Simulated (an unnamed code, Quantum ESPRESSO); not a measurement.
# The work function of K(110), 5 layers, level by level, part 3 of 4

Wanted: work functions and the surface dipole of K(110), 5 layers at several levels, with their cost.

Quantum ESPRESSO 7.5; plane-wave DFT, PBE, GBRV ultrasoft pseudopotentials; geometry and cross-check by the unnamed code with PAW datasets.

So far. Step 5 (Planar and running averages): Where the running mean is not flat inside, average.x's window, rounded to the grid, doesn't match the period exactly. Step 6 (Density by pp.x): The density integrates to 45.000 electrons, as the 45 of the input ask.

## Step 7: Projections on atomic orbitals

projwfc.x splits the states by atom and orbital; the spilling says how much the atomic basis misses.

pdos.in

```
&projwfc
  prefix = 'scf'
  outdir = './out'
  filpdos = 'pdos'
  Emin = -7.718
  Emax = 4.282
  DeltaE = 0.1
  ngauss = 0
  degauss = 0.01
/
```

The run is started by

```sh
$ OMP_NUM_THREADS=1 mpirun -n 4 projwfc.x -in pdos.in > pdos.out
```

The program printed:

```text
[banner, memory and clock lines left out]
Program PROJWFC v.7.5 starts

          URL

     ./out/scf.save/

     IMPORTANT: XC functional enforced from input :
     Exchange-correlation= PBE
                           (   1   4   3   4   0   0   0)
     Any further DFT definition will be discarded
     Please, verify this is what you really want

     negative rho (up, down):  1.022E-05 0.000E+00

     Gaussian broadening (read from input): ngauss,degauss=   0    0.010000

     Calling projwave ....
     one sub-group per band group will be used

     linear algebra parallelized on   4 procs

  Problem Sizes
  natomwfc =           40
  nx       =           20
  nbnd     =           28
  nkstot   =           13
  npwx     =         4340
  nkb      =           90

     Atomic states used for projection
     (read from pseudopotential files):

     state #   1: atom   1 (K  ), wfc  1 (l=0 m= 1)
     state #   2: atom   1 (K  ), wfc  2 (l=1 m= 1)
     state #   3: atom   1 (K  ), wfc  2 (l=1 m= 2)
     state #   4: atom   1 (K  ), wfc  2 (l=1 m= 3)
     state #   5: atom   1 (K  ), wfc  3 (l=0 m= 1)
     state #   6: atom   1 (K  ), wfc  4 (l=1 m= 1)
     state #   7: atom   1 (K  ), wfc  4 (l=1 m= 2)
     state #   8: atom   1 (K  ), wfc  4 (l=1 m= 3)
     state #   9: atom   2 (K  ), wfc  1 (l=0 m= 1)
     state #  10: atom   2 (K  ), wfc  2 (l=1 m= 1)
     state #  11: atom   2 (K  ), wfc  2 (l=1 m= 2)
     state #  12: atom   2 (K  ), wfc  2 (l=1 m= 3)
     state #  13: atom   2 (K  ), wfc  3 (l=0 m= 1)
     state #  14: atom   2 (K  ), wfc  4 (l=1 m= 1)
     state #  15: atom   2 (K  ), wfc  4 (l=1 m= 2)
     state #  16: atom   2 (K  ), wfc  4 (l=1 m= 3)
     state #  17: atom   3 (K  ), wfc  1 (l=0 m= 1)
     state #  18: atom   3 (K  ), wfc  2 (l=1 m= 1)
     state #  19: atom   3 (K  ), wfc  2 (l=1 m= 2)
     state #  20: atom   3 (K  ), wfc  2 (l=1 m= 3)
     state #  21: atom   3 (K  ), wfc  3 (l=0 m= 1)
     state #  22: atom   3 (K  ), wfc  4 (l=1 m= 1)
     state #  23: atom   3 (K  ), wfc  4 (l=1 m= 2)
     state #  24: atom   3 (K  ), wfc  4 (l=1 m= 3)
     state #  25: atom   4 (K  ), wfc  1 (l=0 m= 1)
     state #  26: atom   4 (K  ), wfc  2 (l=1 m= 1)
     state #  27: atom   4 (K  ), wfc  2 (l=1 m= 2)
     state #  28: atom   4 (K  ), wfc  2 (l=1 m= 3)
     state #  29: atom   4 (K  ), wfc  3 (l=0 m= 1)
     state #  30: atom   4 (K  ), wfc  4 (l=1 m= 1)
     state #  31: atom   4 (K  ), wfc  4 (l=1 m= 2)
     state #  32: atom   4 (K  ), wfc  4 (l=1 m= 3)
     state #  33: atom   5 (K  ), wfc  1 (l=0 m= 1)
     state #  34: atom   5 (K  ), wfc  2 (l=1 m= 1)
     state #  35: atom   5 (K  ), wfc  2 (l=1 m= 2)
     state #  36: atom   5 (K  ), wfc  2 (l=1 m= 3)
     state #  37: atom   5 (K  ), wfc  3 (l=0 m= 1)
     state #  38: atom   5 (K  ), wfc  4 (l=1 m= 1)
     state #  39: atom   5 (K  ), wfc  4 (l=1 m= 2)
     state #  40: atom   5 (K  ), wfc  4 (l=1 m= 3)

[... projections of each state ...]
Lowdin Charges:

     Atom #   1: total charge =   8.9713, s =  2.4849,
     Atom #   1: total charge =   8.9713, p =  6.4864, pz=  2.0933, px=  2.1966, py=  2.1965,
     Atom #   2: total charge =   9.0034, s =  2.4052,
     Atom #   2: total charge =   9.0034, p =  6.5982, pz=  2.2104, px=  2.1909, py=  2.1968,
     Atom #   3: total charge =   8.9961, s =  2.4060,
     Atom #   3: total charge =   8.9961, p =  6.5900, pz=  2.1977, px=  2.2003, py=  2.1920,
     Atom #   4: total charge =   9.0034, s =  2.4052,
     Atom #   4: total charge =   9.0034, p =  6.5982, pz=  2.2104, px=  2.1909, py=  2.1968,
     Atom #   5: total charge =   8.9713, s =  2.4849,
     Atom #   5: total charge =   8.9713, p =  6.4864, pz=  2.0933, px=  2.1966, py=  2.1965,
     Spilling Parameter:   0.0012
```

This step gave:

| Item | Value |
| --- | --- |
| spilling of the projection | 0.0012 |

Projected DOS an atom over height of the atomic layer and energy from the Fermi level. Columns are the atomic layers from the bottom up.

Ten even steps from '_' (0.00 states/eV) to '@' (1.23 states/eV), each cell a mean:
```
@@######@@
##++**++##
%%######%%
++======++
====--====
--======--
::::::::::
__......__
__________
__________
__________
__________
__________
__________
__________
__________
__________
__________
__________
__________
__________
__________
```
Columns: height of the atomic layer (Å) from 8 to 22.8; rows upwards: energy from the Fermi level (eV) from -8 to 1.

The atomic orbitals miss 0.1 % of the occupied states; for empty states the projections can miss much more.

## Step 8: SCF with pw.x: open boundaries by the effective screening medium

Open boundaries by another road: assume_isolated = 'esm' with bc1, the slab centred on z = 0.

esm.in

```
&control
  prefix = 'esm'
  outdir = './out'
  pseudo_dir = './pseudo'
  calculation = 'scf'
  tprnfor = .true.
/
&system
  ibrav = 0
  nat = 5
  ntyp = 1
  ecutwfc = 40
  ecutrho = 200
  occupations = 'smearing'
  smearing = 'mv'
  degauss = 0.02
  assume_isolated = 'esm'
  esm_bc = 'bc1'
/
&electrons
  conv_thr = 1e-07
  mixing_beta = 0.4
  electron_maxstep = 120
  mixing_mode = 'local-TF'
/
ATOMIC_SPECIES
  K   39.0983  k_pbe_v1.4.uspp.F.UPF
CELL_PARAMETERS angstrom
  3.69816846560000 -2.61500000000000 0.00000000000000
  3.69816846560000 2.61500000000000 0.00000000000000
  0.00000000000000 0.00000000000000 30.79267386240000
ATOMIC_POSITIONS crystal
  K   0.000000000000 0.000000000000 -0.240197943300
  K   0.500000000000 0.500000000000 -0.120098971700
  K   0.000000000000 0.000000000000 0.000000000000
  K   0.500000000000 0.500000000000 0.120098971700
  K   0.000000000000 0.000000000000 0.240197943300
K_POINTS automatic
  6 6 1 0 0 0
```

The run is started by

```sh
$ OMP_NUM_THREADS=1 mpirun -n 4 pw.x -nk 2 -in esm.in > esm.out
```

The program printed:

```text
[banner, memory and clock lines left out]
Program PWSCF v.7.5 starts
[citation notice left out]

[...]
Message from routine setup:
[...]
bravais-lattice index     =            0
     lattice parameter (alat)  =       8.5592  a.u.
     unit-cell volume          =    4019.1330 (a.u.)^3
     number of atoms/cell      =            5
     number of atomic types    =            1
     number of electrons       =        45.00
     number of Kohn-Sham states=           28
     kinetic-energy cutoff     =      40.0000  Ry
     charge density cutoff     =     200.0000  Ry
     scf convergence threshold =      1.0E-07
     mixing beta               =       0.4000
     number of iterations used =            8  local-TF  mixing
     Exchange-correlation=  SLA  PW   PBX  PBC
                           (   1   4   3   4   0   0   0)

     Effective Screening Medium Method
     Boundary Conditions: Vacuum-Slab-Vacuum
     total charge in unit cell        =   0.0000
     grid points for fit at edges     =        4

[...]
PseudoPot. # 1 for K  read from file:
     ./pseudo/k_pbe_v1.4.uspp.F.UPF
     Pseudo is Ultrasoft + core correction, Zval =  9.0
     Generated by new atomic code, or converted to UPF format
     Using radial grid of  841 points,  6 beta functions with:
                l(1) =   0
                l(2) =   0
                l(3) =   1
                l(4) =   1
                l(5) =   2
                l(6) =   2
     Q(r) pseudized with  6 coefficients,  rinner =    1.500   1.500   1.500
                                                       1.500   1.500

     atomic species   valence    mass     pseudopotential
     K                 9.00    39.09830     K ( 1.00)

      8 Sym. Ops., with inversion, found

[...]
number of k points=    13  Marzari-Vanderbilt smearing, width (Ry)=  0.0200
[...]
Dense  grid:   191989 G-vectors     FFT dimensions: (  40,  40, 270)

     Smooth grid:   137213 G-vectors     FFT dimensions: (  36,  36, 240)

     Initial potential from superposition of free atoms

     starting charge      42.4829, renormalised to      45.0000

     negative rho (up, down):  1.661E-04 0.000E+00
     Starting wfcs are   40 randomized atomic wfcs

     Self-consistent Calculation

     iteration #  1     ecut=    40.00 Ry     beta= 0.40
     Davidson diagonalization with overlap
     ethr =  1.00E-02,  avg # of iterations =  4.1

     negative rho (up, down):  4.483E-03 0.000E+00

     total energy              =    -285.08512577 Ry
     estimated scf accuracy    <       0.72918321 Ry

     iteration #  2     ecut=    40.00 Ry     beta= 0.40
[...]
negative rho (up, down):  4.240E-02 0.000E+00

[...]
total energy              =    -284.72774657 Ry
     estimated scf accuracy    <       0.51028940 Ry

     iteration #  3     ecut=    40.00 Ry     beta= 0.40
[...]
negative rho (up, down):  4.301E-02 0.000E+00

[...]
total energy              =    -284.83648404 Ry
     estimated scf accuracy    <       0.04084870 Ry

     iteration #  4     ecut=    40.00 Ry     beta= 0.40
[...]
c_bands:  4 eigenvalues not converged
     c_bands:  4 eigenvalues not converged
     c_bands:  2 eigenvalues not converged
     c_bands:  4 eigenvalues not converged
     c_bands:  4 eigenvalues not converged
     c_bands:  2 eigenvalues not converged
     c_bands:  1 eigenvalues not converged
[...]
negative rho (up, down):  5.710E-02 0.000E+00

[...]
total energy              =    -285.06652897 Ry
     estimated scf accuracy    <       0.12120788 Ry

     iteration #  5     ecut=    40.00 Ry     beta= 0.40
[...]
negative rho (up, down):  5.679E-02 0.000E+00

[...]
total energy              =    -285.04294745 Ry
     estimated scf accuracy    <       0.40707355 Ry

     iteration #  6     ecut=    40.00 Ry     beta= 0.40
[...]
negative rho (up, down):  5.185E-02 0.000E+00

[...]
total energy              =    -284.98052326 Ry
     estimated scf accuracy    <       0.28662483 Ry

[...]
iteration # 29     ecut=    40.00 Ry     beta= 0.40
[...]
negative rho (up, down):  2.544E-05 0.000E+00

[...]
total energy              =    -284.91986183 Ry
     estimated scf accuracy    <       0.00000026 Ry

     iteration # 30     ecut=    40.00 Ry     beta= 0.40
[...]
c_bands:  2 eigenvalues not converged
[...]
negative rho (up, down):  2.213E-05 0.000E+00

[...]
total energy              =    -284.91986345 Ry
     estimated scf accuracy    <       0.00000109 Ry

     iteration # 31     ecut=    40.00 Ry     beta= 0.40
[...]
negative rho (up, down):  1.812E-05 0.000E+00

[...]
total energy              =    -284.91986613 Ry
     estimated scf accuracy    <       0.00000035 Ry

     iteration # 32     ecut=    40.00 Ry     beta= 0.40
[...]
negative rho (up, down):  1.075E-05 0.000E+00

[...]
End of self-consistent calculation

          k = 0.0000 0.0000 0.0000 ( 17187 PWs)   bands (ev):

   -34.7128 -34.7128 -34.5112 -34.5110 -34.4943 -18.2048 -18.2045 -18.1541
   -18.1541 -18.1489 -18.1488 -18.0065 -17.9860 -17.9713 -17.9675 -17.9550
   -17.9548 -17.9527 -17.9468 -17.9376  -4.4969  -4.2430  -3.8045  -3.2212
    -2.5467  -1.7366  -1.2407  -0.5940

          k = 0.1021 0.1443 0.0000 ( 17195 PWs)   bands (ev):

   -34.7122 -34.7122 -34.5106 -34.5104 -34.4937 -18.2031 -18.2030 -18.1653
   -18.1653 -18.1517 -18.1517 -18.0031 -17.9883 -17.9783 -17.9776 -17.9608
   -17.9599 -17.9539 -17.9520 -17.9418  -4.2353  -3.9857  -3.5532  -2.9761
    -2.3084  -1.5821  -1.0386  -0.4295

[...]
the Fermi energy is    -2.3552 ev

!    total energy              =    -284.91987292 Ry
     estimated scf accuracy    <       0.00000003 Ry
     smearing contrib. (-TS)   =      -0.00329604 Ry
     internal energy E=F+TS    =    -284.91657688 Ry

     The total energy is F=E-TS. E is the sum of the following terms:
     one-electron contribution =    4033.30364544 Ry
     hartree contribution      =   -2021.82961533 Ry
     xc contribution           =     -44.81290331 Ry
     ewald contribution        =   -2251.57770368 Ry

     convergence has been achieved in  32 iterations

     negative rho (up, down):  1.075E-05 0.000E+00

     Forces acting on atoms (cartesian axes, Ry/au):

     atom    1 type  1   force =     0.00000000    0.00000000   -0.00027210
     atom    2 type  1   force =     0.00000000    0.00000000   -0.00011243
     atom    3 type  1   force =     0.00000000    0.00000000    0.00000000
     atom    4 type  1   force =     0.00000000    0.00000000    0.00011243
     atom    5 type  1   force =     0.00000000    0.00000000    0.00027210

     Total force =     0.000416     Total SCF correction =     0.000104
     SCF correction compared to forces is large: reduce conv_thr to get better values

[...]
```

Numbers from this step:

```
free energy                                                    : -3876.5324 eV
Fermi energy                                                   : -2.355 eV
vacuum line at the lower end of the cell, over the Fermi level : 2.355 eV
vacuum line at the upper end of the cell, over the Fermi level : 2.355 eV
```

Electrostatic potential energy of an electron; zero at the Fermi level. Potential energy, planar mean against z:

z (Å), potential energy, planar mean (eV) and a bar from the least value:
```
      -15       2.36 ##############################
      -14       2.35 ##############################
      -13       2.35 ##############################
      -12       2.35 ##############################
      -11       2.31 ##############################
      -10       2.14 #############################
       -9       1.43 ###########################
       -8      -2.21 #################
       -7      -4.51 ##########
       -6       1.48 ###########################
       -5       1.28 ###########################
       -4      -5.72 ######
       -3      -1.08 ####################
       -2       1.76 ############################
       -1       0.52 #########################
        0      -7.84 
        1       0.52 #########################
        2       1.76 ############################
        3      -1.08 ####################
        4      -5.72 ######
        5       1.28 ###########################
        6       1.48 ###########################
        7      -4.51 ##########
        8      -2.21 #################
        9       1.43 ###########################
       10       2.14 #############################
       11       2.31 ##############################
       12       2.35 ##############################
       13       2.35 ##############################
       14       2.35 ##############################
       15       2.36 ##############################
```

The vacuum levels are read from the outermost 0.7 Å of the cell on either side.

The run needed 32 iterations to bring the estimated error under 1e-07 Ry; the largest force on any atom, held or free, is 0.01 eV/Å.

The upper level is 2.355 eV against 2.352 eV from the periodic run.

## Step 9: Self-consistent run: PBE, SPMS norm-conserving

Next, another level on the same atoms.

Level of this step: plane-wave DFT, PBE, SPMS norm-conserving pseudopotentials (Quantum ESPRESSO 7.5).

spms-pbe.in

```
&control
  prefix = 'spms-pbe'
  outdir = './out'
  pseudo_dir = './pseudo'
  calculation = 'scf'
  tprnfor = .true.
/
&system
  ibrav = 0
  nat = 5
  ntyp = 1
  ecutwfc = 60
  ecutrho = 240
  occupations = 'smearing'
  smearing = 'mv'
  degauss = 0.02
/
&electrons
  conv_thr = 1e-07
  mixing_beta = 0.4
  electron_maxstep = 120
  mixing_mode = 'local-TF'
/
ATOMIC_SPECIES
  K   39.0983  19_K_9_2.2_2.7_pbe_n_v1.0.upf
CELL_PARAMETERS angstrom
  3.69816846560000 -2.61500000000000 0.00000000000000
  3.69816846560000 2.61500000000000 0.00000000000000
  0.00000000000000 0.00000000000000 30.79267386240000
ATOMIC_POSITIONS crystal
  K   0.000000000000 0.000000000000 0.259802056700
  K   0.500000000000 0.500000000000 0.379901028300
  K   0.000000000000 0.000000000000 0.500000000000
  K   0.500000000000 0.500000000000 0.620098971700
  K   0.000000000000 0.000000000000 0.740197943300
K_POINTS automatic
  6 6 1 0 0 0
```

The run is started by

```sh
$ OMP_NUM_THREADS=1 mpirun -n 4 pw.x -nk 2 -in spms-pbe.in > spms-pbe.out
```

The program printed:

```text
[banner, memory and clock lines left out]
Program PWSCF v.7.5 starts
[citation notice left out]

[...]
Message from routine setup:
[...]
bravais-lattice index     =            0
     lattice parameter (alat)  =       8.5592  a.u.
     unit-cell volume          =    4019.1330 (a.u.)^3
     number of atoms/cell      =            5
     number of atomic types    =            1
     number of electrons       =        45.00
     number of Kohn-Sham states=           28
     kinetic-energy cutoff     =      60.0000  Ry
     charge density cutoff     =     240.0000  Ry
     scf convergence threshold =      1.0E-07
     mixing beta               =       0.4000
     number of iterations used =            8  local-TF  mixing
     Exchange-correlation= PBE
                           (   1   4   3   4   0   0   0)

[...]
PseudoPot. # 1 for K  read from file:
     ./pseudo/19_K_9_2.2_2.7_pbe_n_v1.0.upf
     Pseudo is Norm-conserving + core correction, Zval =  9.0
     Generated using ONCVPSP code by D. R. Hamann
     Using radial grid of 2234 points,  6 beta functions with:
                l(1) =   0
                l(2) =   0
                l(3) =   1
                l(4) =   1
                l(5) =   2
                l(6) =   2

     atomic species   valence    mass     pseudopotential
     K                 9.00    39.09830     K ( 1.00)

      8 Sym. Ops., with inversion, found

[...]
number of k points=    13  Marzari-Vanderbilt smearing, width (Ry)=  0.0200
[...]
Dense  grid:   252177 G-vectors     FFT dimensions: (  45,  45, 288)

     Initial potential from superposition of free atoms

     starting charge      44.9038, renormalised to      45.0000

     negative rho (up, down):  5.575E-05 0.000E+00
     Starting wfcs are   25 randomized atomic wfcs +    3 random wfcs

     Self-consistent Calculation

     iteration #  1     ecut=    60.00 Ry     beta= 0.40
     Davidson diagonalization with overlap
     ethr =  1.00E-02,  avg # of iterations =  5.3

     Threshold (ethr) on eigenvalues was too large:
     Diagonalizing with lowered threshold

     Davidson diagonalization with overlap
     ethr =  2.24E-04,  avg # of iterations =  6.3

     total energy              =    -298.68790835 Ry
     estimated scf accuracy    <       0.11305701 Ry

     iteration #  2     ecut=    60.00 Ry     beta= 0.40
[...]
total energy              =    -298.67636159 Ry
     estimated scf accuracy    <       0.07221216 Ry

     iteration #  3     ecut=    60.00 Ry     beta= 0.40
[...]
total energy              =    -298.68196492 Ry
     estimated scf accuracy    <       0.00238816 Ry

     iteration #  4     ecut=    60.00 Ry     beta= 0.40
[...]
total energy              =    -298.68236223 Ry
     estimated scf accuracy    <       0.00292963 Ry

     iteration #  5     ecut=    60.00 Ry     beta= 0.40
[...]
total energy              =    -298.68239530 Ry
     estimated scf accuracy    <       0.00119681 Ry

     iteration #  6     ecut=    60.00 Ry     beta= 0.40
[...]
total energy              =    -298.68227010 Ry
     estimated scf accuracy    <       0.00115974 Ry

[...]
iteration # 13     ecut=    60.00 Ry     beta= 0.40
[...]
total energy              =    -298.68233966 Ry
     estimated scf accuracy    <       0.00000074 Ry

     iteration # 14     ecut=    60.00 Ry     beta= 0.40
[...]
total energy              =    -298.68234059 Ry
     estimated scf accuracy    <       0.00000088 Ry

     iteration # 15     ecut=    60.00 Ry     beta= 0.40
[...]
total energy              =    -298.68234028 Ry
     estimated scf accuracy    <       0.00000060 Ry

     iteration # 16     ecut=    60.00 Ry     beta= 0.40
[...]
End of self-consistent calculation

          k = 0.0000 0.0000 0.0000 ( 31623 PWs)   bands (ev):

   -32.0533 -32.0533 -31.8525 -31.8524 -31.8355 -15.5561 -15.5560 -15.5038
   -15.5038 -15.4984 -15.4984 -15.3580 -15.3376 -15.3228 -15.3190 -15.3061
   -15.3061 -15.3040 -15.2981 -15.2889  -1.8432  -1.5895  -1.1511  -0.5679
     0.1061   0.9158   1.4103   2.0559

          k = 0.1021 0.1443 0.0000 ( 31572 PWs)   bands (ev):

   -32.0527 -32.0527 -31.8519 -31.8518 -31.8349 -15.5544 -15.5544 -15.5151
   -15.5151 -15.5013 -15.5013 -15.3545 -15.3397 -15.3297 -15.3291 -15.3121
   -15.3111 -15.3053 -15.3033 -15.2932  -1.5818  -1.3323  -0.8999  -0.3230
     0.3444   1.0696   1.6119   2.2182

[...]
the Fermi energy is     0.2975 ev

!    total energy              =    -298.68234043 Ry
     estimated scf accuracy    <       0.00000001 Ry
     smearing contrib. (-TS)   =      -0.00329549 Ry
     internal energy E=F+TS    =    -298.67904494 Ry

     The total energy is F=E-TS. E is the sum of the following terms:
     one-electron contribution =    -779.98395325 Ry
     hartree contribution      =     390.28048934 Ry
     xc contribution           =     -62.39083664 Ry
     ewald contribution        =     153.41525561 Ry

     convergence has been achieved in  16 iterations

     Forces acting on atoms (cartesian axes, Ry/au):

     atom    1 type  1   force =     0.00000000    0.00000000   -0.00026511
     atom    2 type  1   force =     0.00000000    0.00000000   -0.00023743
     atom    3 type  1   force =     0.00000000    0.00000000    0.00000000
     atom    4 type  1   force =     0.00000000    0.00000000    0.00023743
     atom    5 type  1   force =     0.00000000    0.00000000    0.00026511

     Total force =     0.000503     Total SCF correction =     0.000427
     SCF correction compared to forces is large: reduce conv_thr to get better values

[...]
```

Read from the output:

- free energy: -4063.7803 eV
- Fermi energy: 0.2975 eV

[end of part 3 of 4]

[Logs are printed without paths, hosts, clocks, repeated set-up lines and the standing remarks that a program may print on its own settings, such as how far it seeks lower states.]

[Hosts, paths, dates, database ids (printed as entryN), source tags and the programs' standing remarks are cut or masked in the printed files.]

[Maps of the electrostatic potential energy from the unnamed code leave out the sawtooth potential of an applied field or a dipole correction, so their vacuum need not be flat; planar profiles and work functions include it.]
